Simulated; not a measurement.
# Residual resistivity of an alloy: Ni(111) with 4 layers of random Ni-Zn, 2x2, part 2 of 2

Aim: the residual resistivity of a random alloy, from Ni(111) with 4 layers of random Ni-Zn, 2x2 and longer regions.

unnamed code; plane-wave DFT, PBE, PAW files, collinear spin; ballistic transport by layer matching (Landauer), zero bias; PAW set soft_1.

So far. Step 2 (With 4 alloy layers): Nearest the Fermi level spin up passes 1.98 of 2.49 channels of the lower lead and spin down 2.63 of 7.16.

## 3. With 8 alloy layers

In 8 layers a share of 0.25 of the sites is given to Zn at random. A fresh draw is used; the growth of the resistance with length is what counts.

System of this step: Ni(111) with 8 layers of random Ni-Zn, 2x2. The cell holds 56 atoms: 48 Ni and 8 Zn. Cell: a = 4.984 Å, b = 4.984 Å, c = 28.520 Å, α = 87.5°, β = 92.5°, γ = 120.0°. It derives from Ni. Regions: lead, 24 atoms (24 Ni); scattering region, 32 atoms (24 Ni and 8 Zn). The structure is stacked along c, and the current runs across the ab planes.

input.yaml reads:

```yaml
crystal:
  lattice:
    - [4.9836885938, 0.0, 0.0]
    - [-2.4918442969, 4.3160009268, 0.0]
    - [-1.2459221485, 0.7193334878, 28.4841528807]
  atoms:
    - { symbol: Ni, position: [0.005952381, 0.994047619, 0.0357142857], spin: 1.0 }
    - { symbol: Ni, position: [0.005952381, 0.494047619, 0.0357142857], spin: 1.0 }
    - { symbol: Ni, position: [0.505952381, 0.994047619, 0.0357142857], spin: 1.0 }
    - { symbol: Ni, position: [0.505952381, 0.494047619, 0.0357142857], spin: 1.0 }
    - { symbol: Ni, position: [0.1845238095, 0.3154761905, 0.1071428571], spin: 1.0 }
    - { symbol: Ni, position: [0.1845238095, 0.8154761905, 0.1071428571], spin: 1.0 }
    - { symbol: Ni, position: [0.6845238095, 0.3154761905, 0.1071428571], spin: 1.0 }
    - { symbol: Ni, position: [0.6845238095, 0.8154761905, 0.1071428571], spin: 1.0 }
    - { symbol: Ni, position: [0.3630952381, 0.1369047619, 0.1785714286], spin: 1.0 }
    - { symbol: Ni, position: [0.3630952381, 0.6369047619, 0.1785714286], spin: 1.0 }
    - { symbol: Ni, position: [0.8630952381, 0.1369047619, 0.1785714286], spin: 1.0 }
    - { symbol: Ni, position: [0.8630952381, 0.6369047619, 0.1785714286], spin: 1.0 }
    - { symbol: Ni, position: [0.0416666667, 0.9583333333, 0.25], spin: 1.0 }
    - { symbol: Ni, position: [0.0416666667, 0.4583333333, 0.25], spin: 1.0 }
    - { symbol: Ni, position: [0.5416666667, 0.9583333333, 0.25], spin: 1.0 }
    - { symbol: Ni, position: [0.5416666667, 0.4583333333, 0.25], spin: 1.0 }
    - { symbol: Ni, position: [0.2202380952, 0.2797619048, 0.3214285714], spin: 1.0 }
    - { symbol: Ni, position: [0.2202380952, 0.7797619048, 0.3214285714], spin: 1.0 }
    - { symbol: Ni, position: [0.7202380952, 0.2797619048, 0.3214285714], spin: 1.0 }
    - { symbol: Ni, position: [0.7202380952, 0.7797619048, 0.3214285714], spin: 1.0 }
    - { symbol: Ni, position: [0.3988095238, 0.1011904762, 0.3928571429], spin: 1.0 }
    - { symbol: Zn, position: [0.3988095238, 0.6011904762, 0.3928571429] }
    - { symbol: Ni, position: [0.8988095238, 0.1011904762, 0.3928571429], spin: 1.0 }
    - { symbol: Ni, position: [0.8988095238, 0.6011904762, 0.3928571429], spin: 1.0 }
    - { symbol: Zn, position: [0.0773809524, 0.9226190476, 0.4642857143] }
    - { symbol: Ni, position: [0.0773809524, 0.4226190476, 0.4642857143], spin: 1.0 }
    - { symbol: Ni, position: [0.5773809524, 0.9226190476, 0.4642857143], spin: 1.0 }
    - { symbol: Zn, position: [0.5773809524, 0.4226190476, 0.4642857143] }
    - { symbol: Zn, position: [0.255952381, 0.244047619, 0.5357142857] }
    - { symbol: Ni, position: [0.255952381, 0.744047619, 0.5357142857], spin: 1.0 }
    - { symbol: Ni, position: [0.755952381, 0.244047619, 0.5357142857], spin: 1.0 }
    - { symbol: Ni, position: [0.755952381, 0.744047619, 0.5357142857], spin: 1.0 }
    - { symbol: Ni, position: [0.4345238095, 0.0654761905, 0.6071428571], spin: 1.0 }
    - { symbol: Ni, position: [0.4345238095, 0.5654761905, 0.6071428571], spin: 1.0 }
    - { symbol: Ni, position: [0.9345238095, 0.0654761905, 0.6071428571], spin: 1.0 }
    - { symbol: Ni, position: [0.9345238095, 0.5654761905, 0.6071428571], spin: 1.0 }
    - { symbol: Ni, position: [0.1130952381, 0.8869047619, 0.6785714286], spin: 1.0 }
    - { symbol: Zn, position: [0.1130952381, 0.3869047619, 0.6785714286] }
    - { symbol: Ni, position: [0.6130952381, 0.8869047619, 0.6785714286], spin: 1.0 }
    - { symbol: Ni, position: [0.6130952381, 0.3869047619, 0.6785714286], spin: 1.0 }
    - { symbol: Zn, position: [0.2916666667, 0.2083333333, 0.75] }
    - { symbol: Ni, position: [0.2916666667, 0.7083333333, 0.75], spin: 1.0 }
    - { symbol: Zn, position: [0.7916666667, 0.2083333333, 0.75] }
    - { symbol: Zn, position: [0.7916666667, 0.7083333333, 0.75] }
    - { symbol: Ni, position: [0.4702380952, 0.0297619048, 0.8214285714], spin: 1.0 }
    - { symbol: Ni, position: [0.4702380952, 0.5297619048, 0.8214285714], spin: 1.0 }
    - { symbol: Ni, position: [0.9702380952, 0.0297619048, 0.8214285714], spin: 1.0 }
    - { symbol: Ni, position: [0.9702380952, 0.5297619048, 0.8214285714], spin: 1.0 }
    - { symbol: Ni, position: [0.1488095238, 0.8511904762, 0.8928571429], spin: 1.0 }
    - { symbol: Ni, position: [0.1488095238, 0.3511904762, 0.8928571429], spin: 1.0 }
    - { symbol: Ni, position: [0.6488095238, 0.8511904762, 0.8928571429], spin: 1.0 }
    - { symbol: Ni, position: [0.6488095238, 0.3511904762, 0.8928571429], spin: 1.0 }
    - { symbol: Ni, position: [0.3273809524, 0.1726190476, 0.9642857143], spin: 1.0 }
    - { symbol: Ni, position: [0.3273809524, 0.6726190476, 0.9642857143], spin: 1.0 }
    - { symbol: Ni, position: [0.8273809524, 0.1726190476, 0.9642857143], spin: 1.0 }
    - { symbol: Ni, position: [0.8273809524, 0.6726190476, 0.9642857143], spin: 1.0 }
magnetization:
  spin_polarized: true
kpoints:
  mp_grid: { grid: [5, 5, 1] }
hamiltonian:
  xc: pbe
  pseudopotentials: { kind: paw, paw: { folder: soft_1 } }
scf:
  occupations: { method: fermi_dirac, width: 0.1 }
output:
  transmission:
    leads: [[0, 4]]
    kmesh: [10, 10]
    e_range: [-0.05, 0.05]
    de: 0.05
  write_potential: true
  write_density: true
  volumetric_format: npy
```

Run with:

```
$ dft run input.yaml --threads 4 --pin off --max-ram 15360MiB --backend cpu --events-out ev --progress --plain --runs-dir out
```

Numbers of over 12 decimals in the logs are rounded to 6 here.

The program printed:

```text
[...]
Crystal: 56 atoms, lattice volume = 612.683 Å³
Basis set: ecut = 420 eV, 11999 PW (Γ)
Bands: 605, of which v1, the nominal top of the filled ones, is band 480 counted from 1 (479 counted from 0)
Symmetry: 1 space group operations
[...]
k-points: 13 of 25 (time reversal used)
[...]
Starting moments: Σ|m| = 48 μB on 48 of 56 sites
[...]
SCF iter   1: F=—  HF=-306824.934450 eV  |F-HF|=—  |Δ(HF+E_count)|=         —  Δρ=6.47e-2 (↑6.47e-2 ↓4.22e-2)  dr2=1.06e2  dr2_m=6.12e0  M=31.723 μB ∫|m|=34.273 μB  β_m=0.30  ethr=3.10e-3  ⟨swp⟩=5.6  Hψ=59797  notcnv=0  defer=216
[...]
SCF iter  27: F=-306862.604149 eV  HF=-306862.604149 eV  |F-HF|=3.50e-8  |Δ(HF+E_count)|=   1.46e-9  Δρ=1.08e-6 (↑4.71e-7 ↓1.08e-6)  dr2=3.61e-8  dr2_m=6.66e-10  M=23.112 μB ∫|m|=26.361 μB  ethr=4.15e-12  ⟨swp⟩=9.2  Hψ=70773  notcnv=0
SCF 1 converged in 27 iterations: F = -306862.604149 eV  dr2 = 3.61e-8
[...]
transmission: 423 of 4160 steps passed
transmission: 837 of 4160 steps passed
[...]
transmission: 4160 of 4160 steps passed
some or all of what a close reads of its open shells is tried by no SCF: some or all of their fillings by name were not asked, since the model of its bands would take too long in so large a cell. Whether a lower state lies along it is not known (a run that goes on reads the state that it goes on from)
SCF converged after 27 iterations
Magnetization: 23.1118 μB (491.5559 up, 468.4441 down)
Absolute magnetization: 26.3955 μB (∫|ρ↑−ρ↓|, with the PAW one-centre terms)
[...]
Per-site moments (μB) at R_I (Å): [(0.709849, 1.027886), (0.698505, 1.027886), (0.695161, 1.027886), (0.700301, 1.027886), (0.703415, 1.027886), (0.701940, 1.027886), (0.697985, 1.027886), (0.705817, 1.027886), (0.710053, 1.027886), (0.685362, 1.027886), (0.703050, 1.027886), (0.708277, 1.027886), (0.686257, 1.027886), (0.695165, 1.027886), (0.696386, 1.027886), (0.688362, 1.027886), (0.587754, 1.027886), (0.595206,  [...]
Free energy (F): -306862.604149 eV
[...]
Internal energy: -306860.158380 eV  (E = F + TS)
E sigma→0 (E₀):  -306861.381265 eV
Entropy (-TS):   -2.445769 eV (-43.674 meV/atom)
Fermi energy:    17.497909 eV
[...]
--- Band table (eV; the first three rows and the last of 26) ---
  k-point 0 ↑: bands = [... 476 lower, 17.1162, 17.1388, 17.1418, 17.1654, 17.1745, 17.1801, 17.1820, 17.2063, ... 121 higher]
  k-point 1 ↑: bands = [... 476 lower, 17.0249, 17.0389, 17.0618, 17.0942, 17.1099, 17.1342, 17.1573, 17.1999, ... 121 higher]
  k-point 2 ↑: bands = [... 476 lower, 16.9407, 16.9440, 16.9598, 16.9712, 16.9869, 17.0200, 17.0327, 17.0476, ... 121 higher]
  k-point 12 ↓: bands = [... 476 lower, 17.6100, 17.6165, 17.6239, 17.6352, 17.6690, 17.6809, 17.7009, 17.7385, ... 121 higher]
--- Transmission ---
  basis      : 199 plane waves across, 40 finite elements along
  points     : 52, standing for a mesh of 10 x 10
[...]
channels       : 2.490000e0 up, 7.160000e0 down
[...]
junction   : crystal 0 to crystal 0, 2.73 to 29.18 Å
    transmission   : 1.612041e0 up, 1.459280e0 down
[...]
```

Run time: 40 min. Hardware: 4 threads of Intel Xeon Platinum 8259CL at 2.50GHz (Skylake/Cascade Lake), shared host; peak memory 9.6 GiB; 2.5 h of CPU time.

This step gave:

```yaml
free_energy: -306862.6041 eV
energy_at_zero_smearing: -306861.3813 eV
fermi_energy: 17.50 eV
magnetization: 23.11 μB
absolute_magnetization: 26.40 μB
transmission_spin_up: 1.612
transmission_spin_down: 1.459
step_of_the_lead_s_potential: 5.4 meV
```

Per spin. Table of transmission, zone mean by energy, zero at the Fermi level:

```csv
energy (eV),T up,T down
-0.0500,1.57,1.43
0.0000,1.61,1.46
0.0500,1.68,1.46
```

Nearest the Fermi level spin up passes 1.61 of 2.49 channels of the lower lead and spin down 1.46 of 7.16.

## 4. With 12 alloy layers

In 12 layers a share of 0.25 of the sites is given to Zn at random. A fresh draw is used; the growth of the resistance with length is what counts.

System of this step: Ni(111) with 12 layers of random Ni-Zn, 2x2. The cell holds 72 atoms: 60 Ni and 12 Zn. Its edges and angles: a = 4.984 Å, b = 4.984 Å, c = 36.622 Å, α = 90.0°, β = 90.0°, γ = 120.0°. It derives from Ni. Regions: lead, 24 atoms (24 Ni); scattering region, 48 atoms (36 Ni and 12 Zn). The structure is stacked along c, and the current runs across the ab planes.

input.yaml reads:

```yaml
crystal:
  lattice:
    - [4.9836885938, 0.0, 0.0]
    - [-2.4918442969, 4.3160009268, 0.0]
    - [0.0, 0.0, 36.6224822752]
  atoms:
    - { symbol: Ni, position: [0.0, 0.0, 0.0277777778], spin: 1.0 }
    - { symbol: Ni, position: [0.0, 0.5, 0.0277777778], spin: 1.0 }
    - { symbol: Ni, position: [0.5, 0.0, 0.0277777778], spin: 1.0 }
    - { symbol: Ni, position: [0.5, 0.5, 0.0277777778], spin: 1.0 }
    - { symbol: Ni, position: [0.1666666667, 0.3333333333, 0.0833333333], spin: 1.0 }
    - { symbol: Ni, position: [0.1666666667, 0.8333333333, 0.0833333333], spin: 1.0 }
    - { symbol: Ni, position: [0.6666666667, 0.3333333333, 0.0833333333], spin: 1.0 }
    - { symbol: Ni, position: [0.6666666667, 0.8333333333, 0.0833333333], spin: 1.0 }
    - { symbol: Ni, position: [0.3333333333, 0.1666666667, 0.1388888889], spin: 1.0 }
    - { symbol: Ni, position: [0.3333333333, 0.6666666667, 0.1388888889], spin: 1.0 }
    - { symbol: Ni, position: [0.8333333333, 0.1666666667, 0.1388888889], spin: 1.0 }
    - { symbol: Ni, position: [0.8333333333, 0.6666666667, 0.1388888889], spin: 1.0 }
    - { symbol: Ni, position: [0.0, 0.0, 0.1944444444], spin: 1.0 }
    - { symbol: Ni, position: [0.0, 0.5, 0.1944444444], spin: 1.0 }
    - { symbol: Ni, position: [0.5, 0.0, 0.1944444444], spin: 1.0 }
    - { symbol: Ni, position: [0.5, 0.5, 0.1944444444], spin: 1.0 }
    - { symbol: Ni, position: [0.1666666667, 0.3333333333, 0.25], spin: 1.0 }
    - { symbol: Ni, position: [0.1666666667, 0.8333333333, 0.25], spin: 1.0 }
    - { symbol: Zn, position: [0.6666666667, 0.3333333333, 0.25] }
    - { symbol: Ni, position: [0.6666666667, 0.8333333333, 0.25], spin: 1.0 }
    - { symbol: Zn, position: [0.3333333333, 0.1666666667, 0.3055555556] }
    - { symbol: Zn, position: [0.3333333333, 0.6666666667, 0.3055555556] }
    - { symbol: Ni, position: [0.8333333333, 0.1666666667, 0.3055555556], spin: 1.0 }
    - { symbol: Ni, position: [0.8333333333, 0.6666666667, 0.3055555556], spin: 1.0 }
    - { symbol: Ni, position: [0.0, 0.0, 0.3611111111], spin: 1.0 }
    - { symbol: Zn, position: [0.0, 0.5, 0.3611111111] }
    - { symbol: Ni, position: [0.5, 0.0, 0.3611111111], spin: 1.0 }
    - { symbol: Ni, position: [0.5, 0.5, 0.3611111111], spin: 1.0 }
    - { symbol: Zn, position: [0.1666666667, 0.3333333333, 0.4166666667] }
    - { symbol: Ni, position: [0.1666666667, 0.8333333333, 0.4166666667], spin: 1.0 }
    - { symbol: Zn, position: [0.6666666667, 0.3333333333, 0.4166666667] }
    - { symbol: Ni, position: [0.6666666667, 0.8333333333, 0.4166666667], spin: 1.0 }
    - { symbol: Ni, position: [0.3333333333, 0.1666666667, 0.4722222222], spin: 1.0 }
    - { symbol: Ni, position: [0.3333333333, 0.6666666667, 0.4722222222], spin: 1.0 }
    - { symbol: Zn, position: [0.8333333333, 0.1666666667, 0.4722222222] }
    - { symbol: Ni, position: [0.8333333333, 0.6666666667, 0.4722222222], spin: 1.0 }
    - { symbol: Ni, position: [0.0, 0.0, 0.5277777778], spin: 1.0 }
    - { symbol: Ni, position: [0.0, 0.5, 0.5277777778], spin: 1.0 }
    - { symbol: Ni, position: [0.5, 0.0, 0.5277777778], spin: 1.0 }
    - { symbol: Ni, position: [0.5, 0.5, 0.5277777778], spin: 1.0 }
    - { symbol: Ni, position: [0.1666666667, 0.3333333333, 0.5833333333], spin: 1.0 }
    - { symbol: Ni, position: [0.1666666667, 0.8333333333, 0.5833333333], spin: 1.0 }
    - { symbol: Ni, position: [0.6666666667, 0.3333333333, 0.5833333333], spin: 1.0 }
    - { symbol: Ni, position: [0.6666666667, 0.8333333333, 0.5833333333], spin: 1.0 }
    - { symbol: Zn, position: [0.3333333333, 0.1666666667, 0.6388888889] }
    - { symbol: Ni, position: [0.3333333333, 0.6666666667, 0.6388888889], spin: 1.0 }
    - { symbol: Zn, position: [0.8333333333, 0.1666666667, 0.6388888889] }
    - { symbol: Ni, position: [0.8333333333, 0.6666666667, 0.6388888889], spin: 1.0 }
    - { symbol: Ni, position: [0.0, 0.0, 0.6944444444], spin: 1.0 }
    - { symbol: Zn, position: [0.0, 0.5, 0.6944444444] }
    - { symbol: Ni, position: [0.5, 0.0, 0.6944444444], spin: 1.0 }
    - { symbol: Zn, position: [0.5, 0.5, 0.6944444444] }
    - { symbol: Ni, position: [0.1666666667, 0.3333333333, 0.75], spin: 1.0 }
    - { symbol: Ni, position: [0.1666666667, 0.8333333333, 0.75], spin: 1.0 }
    - { symbol: Ni, position: [0.6666666667, 0.3333333333, 0.75], spin: 1.0 }
    - { symbol: Zn, position: [0.6666666667, 0.8333333333, 0.75] }
    - { symbol: Ni, position: [0.3333333333, 0.1666666667, 0.8055555556], spin: 1.0 }
    - { symbol: Ni, position: [0.3333333333, 0.6666666667, 0.8055555556], spin: 1.0 }
    - { symbol: Ni, position: [0.8333333333, 0.1666666667, 0.8055555556], spin: 1.0 }
    - { symbol: Ni, position: [0.8333333333, 0.6666666667, 0.8055555556], spin: 1.0 }
    - { symbol: Ni, position: [0.0, 0.0, 0.8611111111], spin: 1.0 }
    - { symbol: Ni, position: [0.0, 0.5, 0.8611111111], spin: 1.0 }
    - { symbol: Ni, position: [0.5, 0.0, 0.8611111111], spin: 1.0 }
    - { symbol: Ni, position: [0.5, 0.5, 0.8611111111], spin: 1.0 }
    - { symbol: Ni, position: [0.1666666667, 0.3333333333, 0.9166666667], spin: 1.0 }
    - { symbol: Ni, position: [0.1666666667, 0.8333333333, 0.9166666667], spin: 1.0 }
    - { symbol: Ni, position: [0.6666666667, 0.3333333333, 0.9166666667], spin: 1.0 }
    - { symbol: Ni, position: [0.6666666667, 0.8333333333, 0.9166666667], spin: 1.0 }
    - { symbol: Ni, position: [0.3333333333, 0.1666666667, 0.9722222222], spin: 1.0 }
    - { symbol: Ni, position: [0.3333333333, 0.6666666667, 0.9722222222], spin: 1.0 }
    - { symbol: Ni, position: [0.8333333333, 0.1666666667, 0.9722222222], spin: 1.0 }
    - { symbol: Ni, position: [0.8333333333, 0.6666666667, 0.9722222222], spin: 1.0 }
magnetization:
  spin_polarized: true
kpoints:
  mp_grid: { grid: [5, 5, 1] }
hamiltonian:
  xc: pbe
  pseudopotentials: { kind: paw, paw: { folder: soft_1 } }
scf:
  occupations: { method: fermi_dirac, width: 0.1 }
output:
  transmission:
    leads: [[0, 4]]
    kmesh: [10, 10]
    e_range: [-0.05, 0.05]
    de: 0.05
  write_potential: true
  write_density: true
  volumetric_format: npy
```

The program printed:

```text
[...]
Crystal: 72 atoms, lattice volume = 787.735 Å³
Basis set: ecut = 420 eV, 15381 PW (Γ)
Bands: 771, of which v1, the nominal top of the filled ones, is band 612 counted from 1 (611 counted from 0)
Symmetry: 1 space group operations
[...]
k-points: 13 of 25 (time reversal used)
[...]
Starting moments: Σ|m| = 60 μB on 60 of 72 sites
[...]
SCF iter   1: F=—  HF=-390168.409448 eV  |F-HF|=—  |Δ(HF+E_count)|=         —  Δρ=6.83e-2 (↑6.83e-2 ↓4.55e-2)  dr2=1.81e2  dr2_m=1.06e1  M=37.619 μB ∫|m|=40.756 μB  β_m=0.30  ethr=3.10e-3  ⟨swp⟩=5.5  Hψ=75964  notcnv=0  defer=370
[...]
SCF iter  29: F=-390217.263884 eV  HF=-390217.263884 eV  |F-HF|=5.94e-9  |Δ(HF+E_count)|=  5.82e-11  Δρ=3.45e-7 (↑1.31e-7 ↓3.45e-7)  dr2=5.93e-9  dr2_m=1.18e-10  M=27.041 μB ∫|m|=30.958 μB  ethr=3.18e-12  ⟨swp⟩=1.0  Hψ=40196  notcnv=0
SCF 1 converged in 29 iterations: F = -390217.263884 eV  dr2 = 5.93e-9
[...]
transmission: 549 of 5408 steps passed
transmission: 1089 of 5408 steps passed
[...]
transmission: 5408 of 5408 steps passed
[...]
SCF converged after 29 iterations
Magnetization: 27.0405 μB (625.5203 up, 598.4797 down)
Absolute magnetization: 31.0040 μB (∫|ρ↑−ρ↓|, with the PAW one-centre terms)
[...]
Per-site moments (μB) at R_I (Å): [(0.692330, 1.027886), (0.701351, 1.027886), (0.703219, 1.027886), (0.704720, 1.027886), (0.705388, 1.027886), (0.708855, 1.027886), (0.684860, 1.027886), (0.702905, 1.027886), (0.686342, 1.027886), (0.686307, 1.027886), (0.695355, 1.027886), (0.692132, 1.027886), (0.629353, 1.027886), (0.598262, 1.027886), (0.588273, 1.027886), (0.586385, 1.027886), (0.268645, 1.027886), (0.268161,  [...]
Free energy (F): -390217.263884 eV
[...]
Internal energy: -390214.290995 eV  (E = F + TS)
E sigma→0 (E₀):  -390215.777440 eV
Entropy (-TS):   -2.972889 eV (-41.290 meV/atom)
Fermi energy:    17.439108 eV
[...]
--- Band table (eV; the first three rows and the last of 26) ---
  k-point 0 ↑: bands = [... 608 lower, 17.0165, 17.0234, 17.0357, 17.0676, 17.0879, 17.1102, 17.1125, 17.1820, ... 155 higher]
  k-point 1 ↑: bands = [... 608 lower, 17.0188, 17.0293, 17.0415, 17.0554, 17.0742, 17.0803, 17.1099, 17.1424, ... 155 higher]
  k-point 2 ↑: bands = [... 608 lower, 16.9238, 16.9335, 16.9417, 16.9678, 17.0001, 17.0290, 17.0505, 17.0588, ... 155 higher]
  k-point 12 ↓: bands = [... 608 lower, 17.5453, 17.5717, 17.5768, 17.5817, 17.6038, 17.6066, 17.6418, 17.6745, ... 155 higher]
--- Transmission ---
  basis      : 199 plane waves across, 52 finite elements along
  points     : 52, standing for a mesh of 10 x 10
[...]
channels       : 2.490000e0 up, 7.160000e0 down
[...]
junction   : crystal 0 to crystal 0, 0.69 to 35.28 Å
    transmission   : 1.324862e0 up, 1.283370e0 down
[...]
```

Elapsed: 81 min, on 4 threads; peak memory 9.6 GiB.

Numbers from this step:

* free energy: -390217.2639 eV
* energy at zero smearing: -390215.7774 eV
* Fermi energy: 17.44 eV
* magnetization: 27.04 μB
* absolute magnetization: 31.00 μB
* transmission, spin up: 1.325
* transmission, spin down: 1.283
* step of the lead's potential: 3.6 meV

Per spin. The transmission, zone mean by energy, zero at the Fermi level:

| energy (eV) | T up | T down |
| --- | --- | --- |
| -0.0500 | 1.22 | 1.23 |
| 0.0000 | 1.32 | 1.28 |
| 0.0500 | 1.36 | 1.18 |

Nearest the Fermi level spin up passes 1.32 of 2.49 channels of the lower lead and spin down 1.28 of 7.16.

## 5. Resistance against length

This step: plane-wave DFT, PBE, PAW files, collinear spin; ballistic transport by layer matching (Landauer), zero bias; residual resistivity from the slope of the area resistance, atoms on the host's lattice; PAW set soft_1.

Numbers from this step:

```
resistivity           : 54.60 µΩ cm
intercept             : -0.009075 fΩ m²
scatter about the fit : 0.001165 fΩ m²
```

Resistance, by row:

```csv
run,length (Å),T,channels N,RA (fΩ m²),"RA, spin up","RA, spin down"
n4,8.138,4.52,9.423,0.4361,0.6416,1.361
n8,16.28,3.066,9.43,0.8779,1.236,3.032
n12,24.41,2.534,9.41,1.325,2.063,3.703
```

Table of area resistance by length of the alloy:

```csv
length of the alloy (Å),area resistance (fΩ m²)
8.14,0.436
16.28,0.878
24.41,1.32
```

The area resistance goes from 0.44 to 1.3 fΩ m² between 8.1 and 24.4 Å, a slope of 55 µΩ cm.

By hand from the end points: (1.325 − 0.4361) fΩ m² / (24.41 − 8.14) Å = 55 µΩ cm, since 1 fΩ m² per Å is 1000 µΩ cm.

## 6. What came out

```yaml
resistivity_from_the_slope: 54.6 µΩ cm
area_resistance_over_8p14_a: 0.436 fΩ m²
area_resistance_over_16p3_a: 0.878 fΩ m²
area_resistance_over_24p4_a: 1.32 fΩ m²
```

**Reading.** The slope gives 55 µΩ cm. The points scatter by 0.0012 fΩ m² about the line, with one random draw a length in a 2x2 cell, so the slope is a rough value. Read with a model of isotropic scattering on a spherical Fermi surface and the lead's 1.7×10¹⁵ S/m², this slope means a mean free path near 8.1 Å; over these lengths the model's slope is within 3 % of its bulk resistivity. The atoms sit on the host's lattice, so scattering by size misfit is left out. One magnetic start was tried, and the two spins conduct in parallel without mixing. A lead's potential steps by up to 29 meV from period to period, which the log calls too much, so longer leads could move the result.

[Logs are printed without paths, hosts, clocks, repeated set-up lines and the standing remarks that a program may print on its own settings, such as how far it seeks lower states.]

[Hosts, paths, dates, database ids (printed as entryN), source tags and the programs' standing remarks are cut or masked in the printed files.]
